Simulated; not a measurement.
# Tl2Te (model cell, started as cuprite), mode at q = (-0.5, -0.5, -0.5) of 55.3i cm⁻¹, pattern of space group no. 72: energy from the parent against largest atomic shift, fitted and tested on a withheld row

System: Tl2Te (model cell, started as cuprite), mode at q = (-0.5, -0.5, -0.5) of 55.3i cm⁻¹, pattern of space group no. 72, 4 Te and 8 Tl in the cell. Cell as run: a = 10.323, b = 10.323, c = 10.323 Å, angles 90.0, 60.0, 60.0°, 12 atoms. From the study “What Tl2Te (model cell, started as cuprite) distorts into”.

Method: DFT PBEsol, scalar-relativistic, plane waves, PAW. Settings shared by all rows: cutoff 420 eV, Gaussian occupations, smearing width 0.01 eV. Each path keeps the symmetry of its pattern, so a lower phase may lie along a pattern not tried. Spin-orbit coupling is left out, which can matter for the heavy elements here. The starting cell was built on a prototype and not taken from a measurement, so the phase need not exist.

The table, with one value held back:

| largest atomic shift (Å) | energy from the parent (meV/atom) |
| --- | --- |
| 0 | 0.00 |
| 0.04 | -0.25 |
| 0.08 | -0.76 |
| 0.14 | -1.67 |
| 0.22 | ? |
| 0.32 | -0.92 |
| 0.45 | 9.89 |

Q: Choose a law, fit it, and give the withheld energy from the parent (largest atomic shift = 0.22 Å).

**Law.** Measured from the parent, where it is zero, the energy is expanded in even powers of the amplitude, as for a mode whose two signs are alike. In symbols, E = c2 u² + c4 u⁴ + c6 u⁶, with energy from the parent in meV/atom.

**Fit.** Least squares on 5 rows gives c2 = -110.482, c4 = 1200.8 and c6 = -2044.58.

| largest atomic shift (Å) | computed | fit | computed − fit |
| --- | --- | --- | --- |
| 0.04 | -0.25 | -0.174 | -0.076 |
| 0.08 | -0.76 | -0.658 | -0.102 |
| 0.14 | -1.67 | -1.720 | 0.050 |
| 0.32 | -0.92 | -0.917 | -0.003 |
| 0.45 | 9.89 | 9.890 | 0.000 |

The quadratic term is negative, so the parent is unstable along this mode; the fit's minimum lies at u = 0.231 Å, 2.79 meV/atom down.

**Prediction.** At largest atomic shift = 0.22 Å the law predicts -2.766 meV/atom. The computed value is -2.46 meV/atom, 0.306 above the prediction (11.1 % of it). The row lies between fitted rows, so this is an interpolation. The miss is 5 times the rms residual of the fit, 0.061.

So the prediction fails: the law follows the fitted rows but not this one.

Measured cost of this study's runs, whether or not they are used above (PBEsol, Tl2Te, k-mesh 4×4×4, cutoff 420 eV), all on 8 threads of Arm Neoverse V2, shared host:

| run | atoms | q-mesh | runs | wall time |
| --- | --- | --- | --- | --- |
| SCF | 6 | – | 2 | 1.6 to 1.9 s each |
| cell relaxation | 6 | – | 3 | 3.2 to 9.1 s each |
| DFPT phonons | 6 | – | 1 | 18 s |
| DFPT phonons | 6 | 2×2×2 | 1 | 2.5 min |
| SCF | 12 | – | 23 | 3.9 to 25 s each |
| cell relaxation | 12 | – | 2 | 3.5 to 5 min each |

[Hosts, paths, dates, database ids (printed as entryN), source tags and the programs' standing remarks are cut or masked in the printed files.]
